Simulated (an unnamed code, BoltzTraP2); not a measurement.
# Band extrema and thermoelectric coefficients of LuInP2 (invented, CuAu-ordered zincblende type), part 2 of 3

How do electrons and holes move in LuInP2 (invented, CuAu-ordered zincblende type)? Find the band edges, their curvature and the transport coefficients against doping.

unnamed code; DFT LDA, scalar-relativistic, plane waves, PAW.

So far, gap on the ground-state mesh (eV): step 2 (a first look on a coarse mesh) 0.466; step 3 (relaxing cell and atoms) 0.755; step 4 (relaxing cell and atoms, k-mesh 6×6×6, smearing width 0.02 eV) 0.716. The relaxed cell has a = 4.190, c = 5.985 Å (conventional setting).

**5. Tighter thresholds**

The runs that follow take small differences, which need a base closer to rest than an ordinary relaxation gives.

File input.yaml:

```yaml
crystal:
  lattice:
    - [4.1896476136, 0.0, 0.0]
    - [0.0, 4.1896476136, 0.0]
    - [0.0, 0.0, 5.9850338735]
  atoms:
    - { symbol: In, position: [0.0, 0.0, 0.0] }
    - { symbol: Lu, position: [0.5, 0.5, 0.5] }
    - { symbol: P, position: [0.0, 0.5, 0.2415133185] }
    - { symbol: P, position: [0.5, 0.0, 0.7584866815] }
kpoints:
  mp_grid: { grid: [6, 6, 6] }
hamiltonian:
  xc: lda
scf:
  occupations: { method: fixed }
output:
  forces: true
  stress: true
  eigenvalues: true
  write_density: true
  write_potential: true
  elf: true
  volumetric_format: npy
relax:
  adjacent_minimum: "off"
  f_tol: 0.001
  max_steps: 60
  cell: { stress_tol: 0.01 }
```

On the command line:

```bash
> dft run input.yaml --threads 2 --pin off --max-ram 5120MiB --backend cpu --events-out ev --progress --plain --runs-dir out
```

Numbers of over 12 decimals in the logs are rounded to 6 here.

The program printed:

```text
[...]
Crystal: 4 atoms, lattice volume = 105.056 Å³
Basis set: ecut = 420 eV, 2033 PW (Γ)
Bands: 29, of which v1, the nominal top of the filled ones, is band 24 counted from 1 (23 counted from 0)
Symmetry: 8 space group operations
[...]
k-points: 40 of 216 (time reversal used)
[...]
SCF iter   1: F=—  HF=-21404.166894 eV  |F-HF|=—  |Δ(HF+E_count)|=         —  Δρ=6.64e-3  dr2=4.48e-2  ethr=1.77e-3  ⟨swp⟩=5.4  Hψ=4721  notcnv=0  defer=107
[...]
SCF iter   8: F=-21404.152155 eV  HF=-21404.152155 eV  |F-HF|=1.08e-8  |Δ(HF+E_count)|=   1.61e-8  Δρ=6.65e-6  dr2=4.60e-8  ethr=2.08e-10  ⟨swp⟩=20.1  Hψ=13920  notcnv=0
SCF 1 converged in 8 iterations: F = -21404.152155 eV  dr2 = 4.60e-8
[...]
relax step   1: F+E_penalty+E_count = -21404.15215489 eV  Δ(F+E_penalty+E_count) = +0.000e0 eV  max|allowed force component| = 7.961e-5 eV/Å  Δτ_max = 0.0000 Å  P = -0.011 GPa  Ω = 105.056 Å³  (8 SCF iters, dr2 threshold 1.00e-7 eV, accepted)
Crystal: 4 atoms, lattice volume = 105.032 Å³
Basis set: ecut = 420 eV, 2007 PW (Γ)
[...]
SCF iter   6: F=-21404.152161 eV  HF=-21404.152161 eV  |F-HF|=1.09e-11  |Δ(HF+E_count)|=  1.09e-11  Δρ=2.52e-7  dr2=1.19e-10  ethr=1.02e-12  ⟨swp⟩=12.1  Hψ=10051  notcnv=0
SCF 2 converged in 6 iterations: F = -21404.152161 eV  dr2 = 1.19e-10
relax step   2: F+E_penalty+E_count = -21404.15216117 eV  Δ(F+E_penalty+E_count) = -6.282e-6 eV  max|allowed force component| = 5.431e-4 eV/Å  Δτ_max = 0.0000 Å  P = +0.005 GPa  Ω = 105.032 Å³  energy of the carried Pulay correction = +5.712e-6 eV  (6 SCF iters, dr2 threshold 4.90e-10 eV, accepted)
[...]
SCF iter   8: F=-21404.152156 eV  HF=-21404.152156 eV  |F-HF|=0.00e0  |Δ(HF+E_count)|=  7.28e-12  Δρ=2.46e-8  dr2=5.85e-13  ethr=1.00e-12  ⟨swp⟩=6.2  Hψ=5811  notcnv=0
SCF 3 converged in 8 iterations: F = -21404.152156 eV  dr2 = 5.85e-13
relax step   3: F+E_penalty+E_count = -21404.15215568 eV  Δ(F+E_penalty+E_count) = +5.494e-6 eV  max|allowed force component| = 5.437e-4 eV/Å  Δτ_max = 0.0000 Å  P = +0.005 GPa  Ω = 105.032 Å³  stress off target by 5.03e-3 GPa  SCF on the basis re-selected at this cell (its energy is not comparable with the rows above)  (8 SCF iters)
[...]
SCF converged after 8 iterations
Free energy (F): -21404.152156 eV
[...]
Internal energy: -21404.152156 eV  (E = F + TS)
E sigma→0 (E₀):  -21404.152156 eV
Fermi energy:    7.231398 eV
[...]
--- Forces (eV/Å), atoms counted from 1 ---
  atom   1  In     0.00000000     0.00000000     0.00000000
  atom   2  Lu     0.00000000     0.00000000     0.00000000
  atom   3  P     -0.00000000     0.00000000    -0.00054370
  atom   4  P     -0.00000000     0.00000000     0.00054370
  max |Σ_I F_I| component: 1.32e-16 eV/Å
--- Stress (GPa, compression-positive) ---
        0.005032       0.000000       0.000000
        0.000000       0.005032       0.000000
        0.000000       0.000000       0.004112
  P = ⅓ Tr σ = 0.0047 GPa (0.047 kbar)
--- Band table (eV; the first three rows and the last of 40) ---
  k-point 0: bands = [... 20 lower, 5.9464, 6.2888, 6.6425, 6.6425, 8.0919, 9.1261, 10.2208, 11.1992, ... 1 higher]
  k-point 1: bands = [... 20 lower, 5.8194, 6.0774, 6.8217, 6.8217, 8.3451, 9.2405, 10.4782, 11.2024, ... 1 higher]
  k-point 2: bands = [... 20 lower, 5.6495, 5.6676, 7.1043, 7.1043, 9.0444, 9.5469, 10.7534, 11.2088, ... 1 higher]
  k-point 39: bands = [... 20 lower, 5.1963, 5.6328, 5.6328, 5.9252, 9.5306, 9.5306, 10.6735, 11.3167, ... 1 higher]
--- Relaxed structure (2 steps of the walk, 2 accepted, 1 SCFs on fresh bases) ---
[...]
cell:  # Å, volume = 105.0319 Å³
    - [4.189453, 0.0, 0]
    - [0.0, 4.189453, 0.0]
    - [0, 0.0, 5.984210]
  atoms:
    - { symbol: In, position: [0, 0.0, 0] }
    - { symbol: Lu, position: [0.5, 0.5, 0.5] }
    - { symbol: P, position: [0, 0.5, 0.241520] }
    - { symbol: P, position: [0.5, 0.0, 0.758480] }
```

The job ended after 18 s (2 threads of Intel Xeon Platinum 8375C at 2.90GHz (Ice Lake), shared host; peak memory 0.49 GiB).

Little changed from the start: no atom moved by 0.005 Å and no cell edge by 0.1 %.

Numbers from this step:

* pressure: 0.004726 GPa
* gap on the ground-state mesh: 0.7164 eV

Electrostatic potential energy in the ac plane at fractional y = 0.000, with atoms of In and P within 0.2 Å of it. With pseudopotentials it is smooth inside the atoms' cores, unlike the true potential.

Values in eV, 19 rows by 14 columns, each cell a mean:
```
-36 -35 -25  -7   5   7   7   7   7   7   2 -12 -31 -36
-32 -28 -14  -1   4   2  -4  -6  -1   3   4  -4 -21 -29
-13  -9   0   4   0 -13 -35 -39 -28  -9   3   4  -3 -10
  4   5   7   5  -7 -33 -48 -49 -46 -26   1   6   6   4
  9   9   9   6  -9 -39 -49 -49 -48 -31   0   7   9   9
 11  11  10   8  -2 -24 -45 -47 -40 -18   4   9  11  11
 12  12  11  10   5  -4 -19 -24 -14  -1   7  10  11  12
 12  12  12  11   9   7   4   4   5   8  10  11  12  12
 12  12  12  11  11  10   9   9  10  10  11  12  12  12
 12  12  12  12  11  11  10  10  11  11  11  12  12  12
 12  12  12  12  11  11  11  11  11  11  11  12  12  12
 12  12  12  12  11  11  11  11  11  11  11  12  12  12
 11  11  11  11  11  11  11  11  11  11  11  11  11  11
 10  10  11  11  11  11  11  11  11  11  11  11  11  10
  6   7   9  10  11  11  11  11  11  11  10   9   8   7
 -5  -2   4   7  10  11  11  11  11  11   9   6   1  -3
-26 -22  -8   2   8  10  11  11  11  10   7   0 -14 -23
-36 -34 -22  -5   7  10  11  11  11   9   4  -9 -29 -35
-36 -36 -28  -9   6   9  10  10  10   8   2 -15 -33 -36
```
Columns run along a (4.2 Å; values clipped at the 3rd and 97th percentile), rows up along c (6.0 Å). Atoms in or near the plane, at fractional coordinates: In at (0.00, 0.00), P at (0.50, 0.76).

Valence density in the ac plane at fractional y = 0.000, with atoms of In and P within 0.2 Å of it. It is the smooth field of the valence electrons, not physical close to the nuclei.

Values in e/Å³, 19 rows by 14 columns, each cell a mean:
```
 9  6  2  1  0  0  0  0  0  0  0  1  3  7
 4  3  1  1  0  0  1  1  0  0  0  1  2  3
 1  1  0  0  1  1  1  1  1  1  0  0  1  1
 0  0  0  0  1  1  0  0  0  1  1  0  0  0
 0  0  0  0  1  1  0  0  0  1  0  0  0  0
 0  0  0  0  0  1  1  0  1  1  0  0  0  0
 0  0  0  0  0  1  1  1  1  0  0  0  0  0
 0  0  0  0  0  0  0  0  0  0  0  0  0  0
 0  0  0  0  0  0  0  0  0  0  0  0  0  0
 0  0  0  0  0  0  0  0  0  0  0  0  0  0
 0  0  0  0  0  0  0  0  0  0  0  0  0  0
 0  0  0  0  0  0  0  0  0  0  0  0  0  0
 0  0  0  0  0  0  0  0  0  0  0  0  0  0
 0  0  0  0  0  0  0  0  0  0  0  0  0  0
 0  0  0  0  0  0  0  0  0  0  0  0  0  0
 1  0  0  0  0  0  0  0  0  0  0  0  0  0
 2  2  1  0  0  0  0  0  0  0  0  0  1  2
 7  5  2  1  0  0  0  0  0  0  0  1  3  6
12  8  3  1  0  0  0  0  0  0  0  1  4  9
```
Columns run along a (4.2 Å), rows up along c (6.0 Å). Atoms in or near the plane, at fractional coordinates: In at (0.00, 0.00), P at (0.50, 0.76).

ELF in the ac plane at fractional y = 0.000, with atoms of In and P within 0.2 Å of it. It is the smooth field of the valence electrons, not physical close to the nuclei.

Ten even steps from '0' (0.00) to '9' (0.84), each cell a mean:
```
00224788863210
11237998995321
22369965898522
22489710389732
22588500168742
12478732478631
01368988987521
00257999986410
00136899875200
00013577652100
00001233321000
00000011100000
00000000000000
11110000000111
22211000001122
22221100012222
22322100112232
00232222222320
00223444432310
```
Columns run along a (4.2 Å), rows up along c (6.0 Å). Atoms in or near the plane, at fractional coordinates: In at (0.00, 0.00), P at (0.50, 0.76).

**6. Bands over the whole zone**

A mesh of 14×14×10 points at fixed density shows where the extrema lie and feeds the interpolation.

File input.yaml:

```yaml
crystal:
  lattice:
    - [4.189452678, 0.0, 0.0]
    - [0.0, 4.189452678, 0.0]
    - [0.0, 0.0, 5.9842096365]
  atoms:
    - { symbol: In, position: [0.0, 0.0, 0.0] }
    - { symbol: Lu, position: [0.5, 0.5, 0.5] }
    - { symbol: P, position: [0.0, 0.5, 0.2415200779] }
    - { symbol: P, position: [0.5, 0.0, 0.7584799221] }
kpoints:
  mp_grid: { grid: [6, 6, 6] }
  band_path:
    path:
      - [[0.0, 0.0, 0.0], [0.0, 0.5, 0.0], [0.5, 0.5, 0.0], [0.0, 0.0, 0.0], [0.0, 0.0, 0.5], [0.0, 0.5, 0.5], [0.5, 0.5, 0.5], [0.0, 0.0, 0.5]]
      - [[0.0, 0.5, 0.0], [0.0, 0.5, 0.5]]
      - [[0.5, 0.5, 0.0], [0.5, 0.5, 0.5]]
    npoints: 8
hamiltonian:
  xc: lda
scf:
  occupations: { method: gaussian, width: 0.01 }
  n_extra_bands: 10
output:
  eigenvalues: true
  boltztrap: { nscf_kmesh: [14, 14, 10] }
checkpoint:
  read: start.run
  write: ck
  compress: false
  write_wavefunctions: false
  write_every: 100000
```

The program printed:

```text
[...]
Crystal: 4 atoms, lattice volume = 105.032 Å³
Basis set: ecut = 420 eV, 2007 PW (Γ)
Bands: 34, of which v1, the nominal top of the filled ones, is band 24 counted from 1 (23 counted from 0)
Symmetry: 8 space group operations
[...]
k-points: 40 of 216 (time reversal used)
[...]
SCF iter   2: F=-21404.152156 eV  HF=-21404.152156 eV  |F-HF|=8.95e-10  |Δ(HF+E_count)|=   6.56e-8  Δρ=7.09e-7  dr2=5.41e-10  ethr=2.16e-12  ⟨swp⟩=9.2  Hψ=8209  notcnv=0
SCF 1 converged in 2 iterations: F = -21404.152156 eV  dr2 = 5.41e-10
[...]
NSCF: frozen V_eff on 75 k-points
[...]
SCF converged after 2 iterations
Free energy (F): -21404.152156 eV
[...]
Internal energy: -21404.152156 eV  (E = F + TS)
E sigma→0 (E₀):  -21404.152156 eV
Fermi energy:    7.589642 eV
[...]
--- Band table (eV; the first three rows and the last of 40) ---
  k-point 0: bands = [... 20 lower, 5.9464, 6.2888, 6.6425, 6.6425, 8.0919, 9.1261, 10.2208, 11.1992, ... 6 higher]
  k-point 1: bands = [... 20 lower, 5.8194, 6.0774, 6.8217, 6.8217, 8.3451, 9.2405, 10.4782, 11.2024, ... 6 higher]
  k-point 2: bands = [... 20 lower, 5.6495, 5.6676, 7.1044, 7.1044, 9.0444, 9.5469, 10.7534, 11.2088, ... 6 higher]
  k-point 39: bands = [... 20 lower, 5.1963, 5.6328, 5.6328, 5.9252, 9.5306, 9.5306, 10.6735, 11.3167, ... 6 higher]
```

It took 26 s on 2 threads; peak memory 0.67 GiB.

Electronic bands along the path, in eV, zero at the Fermi level of the run; v1 is the highest filled band, c1 the lowest empty one:

```tsv
point	v4	v3	v2	v1	c1	c2	c3	c4
Γ	-1.64	-1.30	-0.95	-0.95	0.50	1.54	2.63	3.61
halfway	-1.90	-1.49	-1.30	-0.93	1.40	2.75	3.31	3.56
X	-2.17	-1.71	-1.31	-0.93	2.42	2.53	3.31	3.39
halfway	-2.29	-2.09	-1.65	-0.85	1.31	1.47	2.21	3.75
M	-2.25	-1.84	-1.84	-0.78	0.36	1.37	1.37	3.48
halfway	-2.41	-2.25	-1.37	-0.87	1.71	2.29	2.34	4.31
Γ	-1.64	-1.30	-0.95	-0.95	0.50	1.54	2.63	3.61
halfway	-1.86	-1.72	-0.62	-0.62	1.06	1.79	3.09	3.62
Z	-2.01	-2.01	-0.36	-0.36	2.17	2.30	2.78	3.24
halfway	-1.71	-1.31	-1.03	-0.56	1.46	2.77	2.93	3.44
R	-1.16	-1.16	-1.07	-0.98	1.26	2.40	3.12	3.96
halfway	-2.88	-1.59	-1.30	-1.14	1.73	2.70	2.93	3.46
A	-2.39	-1.96	-1.96	-1.66	1.94	1.94	3.08	3.73
halfway	-2.37	-1.96	-1.10	-0.76	1.97	2.42	2.70	4.23
Z	-2.01	-2.01	-0.36	-0.36	2.17	2.30	2.78	3.24
jump to X	-2.17	-1.71	-1.31	-0.93	2.42	2.53	3.31	3.39
halfway	-1.53	-1.42	-1.24	-0.95	1.80	2.77	2.81	3.73
R	-1.16	-1.16	-1.07	-0.98	1.26	2.40	3.12	3.96
jump to M	-2.25	-1.84	-1.84	-0.78	0.36	1.37	1.37	3.48
halfway	-2.76	-1.90	-1.90	-1.15	1.47	1.64	1.64	3.58
A	-2.39	-1.96	-1.96	-1.66	1.94	1.94	3.08	3.73
```

On this path the gap is indirect, 0.72 eV, with the valence top at Z and the conduction bottom at M. The least direct gap is 1.14 eV.

**7. Search between mesh points**

An extremum need not lie on a mesh point. Small steps around each candidate give slope and curvature, and a Newton step moves towards the true extremum.

input.yaml, the sections that differ from step 6:

```yaml
kpoints:
  mp_grid: { grid: [6, 6, 6] }
output:
  eigenvalues: true
  eigenstates:
    kpoints:
      - [0.0, 0.357142857, -0.5]
      - [0.035004227, 0.357142857, -0.5]
      - [0.0, 0.392147084, -0.5]
      - [0.0, 0.357142857, -0.45]
      - [0.024751726, 0.381894584, -0.5]
      - [0.024751726, 0.332391131, -0.5]
      - [0.024751726, 0.357142857, -0.464644661]
      - [0.024751726, 0.357142857, -0.535355339]
      - [0.0, 0.381894584, -0.464644661]
      - [0.0, 0.381894584, -0.535355339]
      - [-0.035004227, 0.357142857, -0.5]
      - [0.0, 0.32213863, -0.5]
      - [0.0, 0.357142857, -0.55]
      - [-0.024751726, 0.332391131, -0.5]
      - [-0.024751726, 0.381894584, -0.5]
      - [-0.024751726, 0.357142857, -0.535355339]
      - [-0.024751726, 0.357142857, -0.464644661]
      - [0.0, 0.332391131, -0.535355339]
      - [0.0, 0.332391131, -0.464644661]
# crystal, hamiltonian, scf, checkpoint: as in step 6
```

The program printed:

```text
[...]
Crystal: 4 atoms, lattice volume = 105.032 Å³
Basis set: ecut = 420 eV, 2007 PW (Γ)
Bands: 34, of which v1, the nominal top of the filled ones, is band 24 counted from 1 (23 counted from 0)
Symmetry: 8 space group operations
[...]
k-points: 40 of 216 (time reversal used)
[...]
SCF iter   2: F=-21404.152156 eV  HF=-21404.152156 eV  |F-HF|=8.95e-10  |Δ(HF+E_count)|=   6.56e-8  Δρ=7.09e-7  dr2=5.41e-10  ethr=2.16e-12  ⟨swp⟩=9.2  Hψ=8209  notcnv=0
SCF 1 converged in 2 iterations: F = -21404.152156 eV  dr2 = 5.41e-10
[...]
SCF converged after 2 iterations
Free energy (F): -21404.152156 eV
[...]
Internal energy: -21404.152156 eV  (E = F + TS)
E sigma→0 (E₀):  -21404.152156 eV
Fermi energy:    7.589642 eV
[...]
--- Band table (eV; the first three rows and the last of 40) ---
  k-point 0: bands = [... 20 lower, 5.9464, 6.2888, 6.6425, 6.6425, 8.0919, 9.1261, 10.2208, 11.1992, ... 6 higher]
  k-point 1: bands = [... 20 lower, 5.8194, 6.0774, 6.8217, 6.8217, 8.3451, 9.2405, 10.4782, 11.2024, ... 6 higher]
  k-point 2: bands = [... 20 lower, 5.6495, 5.6676, 7.1044, 7.1044, 9.0444, 9.5469, 10.7534, 11.2088, ... 6 higher]
  k-point 39: bands = [... 20 lower, 5.1963, 5.6328, 5.6328, 5.9252, 9.5306, 9.5306, 10.6735, 11.3167, ... 6 higher]
```

Wall time 6.1 s (2 threads); peak memory 0.46 GiB.

**8. Locating the extrema**

input.yaml, the sections that differ from step 7:

```yaml
output:
  eigenvalues: true
  eigenstates:
    kpoints:
      - [0.0, 0.379210867, -0.5]
      - [0.011668076, 0.379210867, -0.5]
      - [0.0, 0.390878943, -0.5]
      - [0.0, 0.379210867, -0.483333333]
      - [0.008250575, 0.387461443, -0.5]
      - [0.008250575, 0.370960292, -0.5]
      - [0.008250575, 0.379210867, -0.488214887]
      - [0.008250575, 0.379210867, -0.511785113]
      - [0.0, 0.387461443, -0.488214887]
      - [0.0, 0.387461443, -0.511785113]
      - [-0.011668076, 0.379210867, -0.5]
      - [0.0, 0.367542792, -0.5]
      - [0.0, 0.379210867, -0.516666667]
      - [-0.008250575, 0.370960292, -0.5]
      - [-0.008250575, 0.387461443, -0.5]
      - [-0.008250575, 0.379210867, -0.511785113]
      - [-0.008250575, 0.379210867, -0.488214887]
      - [0.0, 0.370960292, -0.511785113]
      - [0.0, 0.370960292, -0.488214887]
# crystal, kpoints, hamiltonian, scf, checkpoint: as in step 7
```

The program printed:

```text
[...]
Crystal: 4 atoms, lattice volume = 105.032 Å³
Basis set: ecut = 420 eV, 2007 PW (Γ)
Bands: 34, of which v1, the nominal top of the filled ones, is band 24 counted from 1 (23 counted from 0)
Symmetry: 8 space group operations
[...]
k-points: 40 of 216 (time reversal used)
[...]
--- Band table (eV; the first three rows and the last of 40) ---
  k-point 0: bands = [... 20 lower, 5.9464, 6.2888, 6.6425, 6.6425, 8.0919, 9.1261, 10.2208, 11.1992, ... 6 higher]
  k-point 1: bands = [... 20 lower, 5.8194, 6.0774, 6.8217, 6.8217, 8.3451, 9.2405, 10.4782, 11.2024, ... 6 higher]
  k-point 2: bands = [... 20 lower, 5.6495, 5.6676, 7.1044, 7.1044, 9.0444, 9.5469, 10.7534, 11.2088, ... 6 higher]
  k-point 39: bands = [... 20 lower, 5.1963, 5.6328, 5.6328, 5.9252, 9.5306, 9.5306, 10.6735, 11.3167, ... 6 higher]
[key lines of the parts left out:]
SCF converged after 2 iterations
Free energy (F): -21404.152156 eV
Fermi energy:    7.589642 eV
```

Run time: 6.2 s. Hardware: 2 threads; peak memory 0.46 GiB; 12 s of CPU time.

**9. Curvature at the band edges**

The curvature is taken from levels at small steps around each extremum, in 13 directions and at two step lengths.

input.yaml, the sections that differ from step 8:

```yaml
output:
  eigenvalues: true
  eigenstates:
    kpoints:
      - [-0.5, -0.5, 0.0]
      - [-0.494665823, -0.5, 0.0]
      - [-0.5, -0.494665823, 0.0]
      - [-0.5, -0.5, 0.007619332]
      - [-0.496228167, -0.496228167, 0.0]
      - [-0.496228167, -0.503771833, 0.0]
      - [-0.496228167, -0.5, 0.005387682]
      - [-0.496228167, -0.5, -0.005387682]
      [... 257 more points cut here ...]
# crystal, kpoints, hamiltonian, scf, checkpoint: as in step 8
```

The program printed:

```text
[...]
Crystal: 4 atoms, lattice volume = 105.032 Å³
Basis set: ecut = 420 eV, 2007 PW (Γ)
Bands: 34, of which v1, the nominal top of the filled ones, is band 24 counted from 1 (23 counted from 0)
Symmetry: 8 space group operations
[...]
k-points: 40 of 216 (time reversal used)
[...]
SCF iter   2: F=-21404.152156 eV  HF=-21404.152156 eV  |F-HF|=8.95e-10  |Δ(HF+E_count)|=   6.56e-8  Δρ=7.09e-7  dr2=5.41e-10  ethr=2.16e-12  ⟨swp⟩=9.2  Hψ=8209  notcnv=0
SCF 1 converged in 2 iterations: F = -21404.152156 eV  dr2 = 5.41e-10
[...]
SCF converged after 2 iterations
Free energy (F): -21404.152156 eV
[...]
Internal energy: -21404.152156 eV  (E = F + TS)
E sigma→0 (E₀):  -21404.152156 eV
Fermi energy:    7.589642 eV
[...]
--- Band table (eV; the first three rows and the last of 40) ---
  k-point 0: bands = [... 20 lower, 5.9464, 6.2888, 6.6425, 6.6425, 8.0919, 9.1261, 10.2208, 11.1992, ... 6 higher]
  k-point 1: bands = [... 20 lower, 5.8194, 6.0774, 6.8217, 6.8217, 8.3451, 9.2405, 10.4782, 11.2024, ... 6 higher]
  k-point 2: bands = [... 20 lower, 5.6495, 5.6676, 7.1044, 7.1044, 9.0444, 9.5469, 10.7534, 11.2088, ... 6 higher]
  k-point 39: bands = [... 20 lower, 5.1963, 5.6328, 5.6328, 5.9252, 9.5306, 9.5306, 10.6735, 11.3167, ... 6 higher]
```

The job ended after 27 s (2 threads; peak memory 0.74 GiB; 55 s of CPU time).

Numbers from this step:

| Quantity | Value |
| --- | --- |
| gap | 0.7164 eV |
| least direct gap at the extrema | 1.139 eV |

Principal masses from central differences at 0.008 and 0.03 1/Å; none where several bands meet, where no mass tensor could be fitted or where the gap at the point is too small for a parabola. Band extrema:

```tsv
band	point	k1	k2	k3	valleys in the zone	degeneracy	E - E_VBM (eV)	direct gap there (eV)	m1 (m_e)	m2 (m_e)	m3 (m_e)	DOS mass of one valley (m_e)	conductivity mass (m_e)	non-parabolicity (1/eV)
conduction	M	-0.5	-0.5	0	1	1	0.7164	1.139	0.18	0.547	0.547	0.378	0.326	-
conduction	Γ	0	0	0	1	1	0.8605	1.449	0.154	0.154	0.457	0.221	0.198	-
conduction	(0,0.38,-0.5)	0	0.3812	-0.5	4	1	1.577	2.004	0.195	0.355	0.832	0.386	0.328	-
valence	Z	0	0	-0.5	1	2	0	2.524	-	-	-	-	-	-
valence	M	-0.5	-0.5	0	1	1	-0.4231	1.139	0.62	19.2	19.2	6.1	1.75	-
```

Cartesian directions of the cell. Directional masses, by row:

```tsv
band	point	branch from the edge	offset from the edge (eV)	m along 100 (m_e)	m along 010 (m_e)	m along 001 (m_e)	m along 110 (m_e)	m along 101 (m_e)	m along 011 (m_e)	m along 111 (m_e)
conduction	M	1	0	0.547	0.547	0.18	0.547	0.271	0.271	0.326
conduction	Γ	1	0	0.154	0.154	0.458	0.154	0.23	0.23	0.198
conduction	(0,0.38,-0.5)	1	0	0.195	0.834	0.355	0.316	0.252	0.497	0.328
valence	Z	1	0	2.49	2.49	0.854	1.81	1.27	1.27	1.32
valence	Z	2	0	0.352	0.352	0.854	0.371	0.498	0.498	0.457
valence	M	1	0	18.1	18.1	0.618	19	1.2	1.2	1.75
```

The refined gap is 0.716 eV, within a few meV of the value on the ground-state mesh. Spin–orbit coupling is left out, and with these heavy atoms it can move the edges and change the masses.

(Part 2 of 3 ends here.)

[Launcher and loader lines and one remark on files are left out of these logs.]

[Logs are printed without paths, hosts, clocks, repeated set-up lines and the standing remarks that a program may print on its own settings, such as how far it seeks lower states.]

[Hosts, paths, dates, database ids (printed as entryN), source tags and the programs' standing remarks are cut or masked in the printed files.]
